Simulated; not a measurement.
Records of electronic-structure calculations.

```xyz
16
Lattice="11.760 0.000 0.000 0.000 2.772 0.000 0.000 0.000 23.570" Properties=species:S:1:pos:R:3 subject="Simulated STM of Pt(110)-(1x3)-Ge, hollow site" method="plane-wave DFT, LDA, built-in PAW; Tersoff-Hamann images (and 1 further level or step)" program="unnamed code" settings_of_one_run="cutoff 420 eV, 6×22×1 k-mesh, Fermi-Dirac occupations, smearing width 0.05 eV, surface Pt(110)-(1x3)-Ge, hollow site, biases (-0.1, -0.5, -1, 0.1, 0.5, 1) V, heights (3, 4.5) Å" cost="4 runs, 19 min in all on 4 threads of Arm Neoverse V1, shared host (the runs of this entry)" notes="The program’s warnings: published levels not confirmed and xc potential rough in thin density. Windows of 0.1 eV or less hold few states of the mesh, so their images are sensitive to sampling. The in-plane cell was held at the value typed in, not relaxed. Spin-orbit coupling is left out, which matters for the bands of elements this heavy." work_function="5.29 eV" filled_states_sample_bias_minus_0p1_v_setpoint_the_mean_density_at_3_a="corrugation 0.72 Å, highest over Ge" filled_states_sample_bias_minus_0p1_v_setpoint_the_mean_density_at_4p5_a="corrugation 0.39 Å, highest over Ge" filled_states_sample_bias_minus_0p5_v_setpoint_the_mean_density_at_3_a="corrugation 1.3 Å, highest over Ge" filled_states_sample_bias_minus_0p5_v_setpoint_the_mean_density_at_4p5_a="corrugation 0.96 Å, highest over Ge" filled_states_sample_bias_minus_1_v_setpoint_the_mean_density_at_3_a="corrugation 1.5 Å, highest over Ge" filled_states_sample_bias_minus_1_v_setpoint_the_mean_density_at_4p5_a="corrugation 1.2 Å, highest over Ge" empty_states_sample_bias_plus_0p1_v_setpoint_the_mean_density_at_3_a="corrugation 0.65 Å, highest over Ge" empty_states_sample_bias_plus_0p1_v_setpoint_the_mean_density_at_4p5_a="corrugation 0.33 Å, highest over Ge" empty_states_sample_bias_plus_0p5_v_setpoint_the_mean_density_at_3_a="corrugation 1.4 Å, highest over Ge" empty_states_sample_bias_plus_0p5_v_setpoint_the_mean_density_at_4p5_a="corrugation 1.2 Å, highest over Ge" empty_states_sample_bias_plus_1_v_setpoint_the_mean_density_at_3_a="corrugation 1.5 Å, highest over Ge" empty_states_sample_bias_plus_1_v_setpoint_the_mean_density_at_4p5_a="corrugation 1.3 Å, highest over Ge"
Pt    0.000    0.000    8.500
Pt    3.920    0.000    8.500
Pt    7.840    0.000    8.500
Pt    1.960    1.386    9.886
Pt    5.880    1.386    9.886
Pt    9.800    1.386    9.886
Pt   -0.035    0.000   11.242
Pt    3.955    0.000   11.242
Pt    7.840    0.000   11.179
Pt    1.960    1.386   12.552
Pt    5.826    1.386   12.755
Pt    9.854    1.386   12.755
Pt    0.073    0.000   14.014
Pt    3.847    0.000   14.014
Pt    7.840    0.000   13.780
Ge    1.960    1.386   15.078
```

[Logs are printed without paths, hosts, clocks, repeated set-up lines and the standing remarks that a program may print on its own settings, such as how far it seeks lower states.]

[Hosts, paths, dates, database ids (printed as entryN), source tags and the programs' standing remarks are cut or masked in the printed files.]
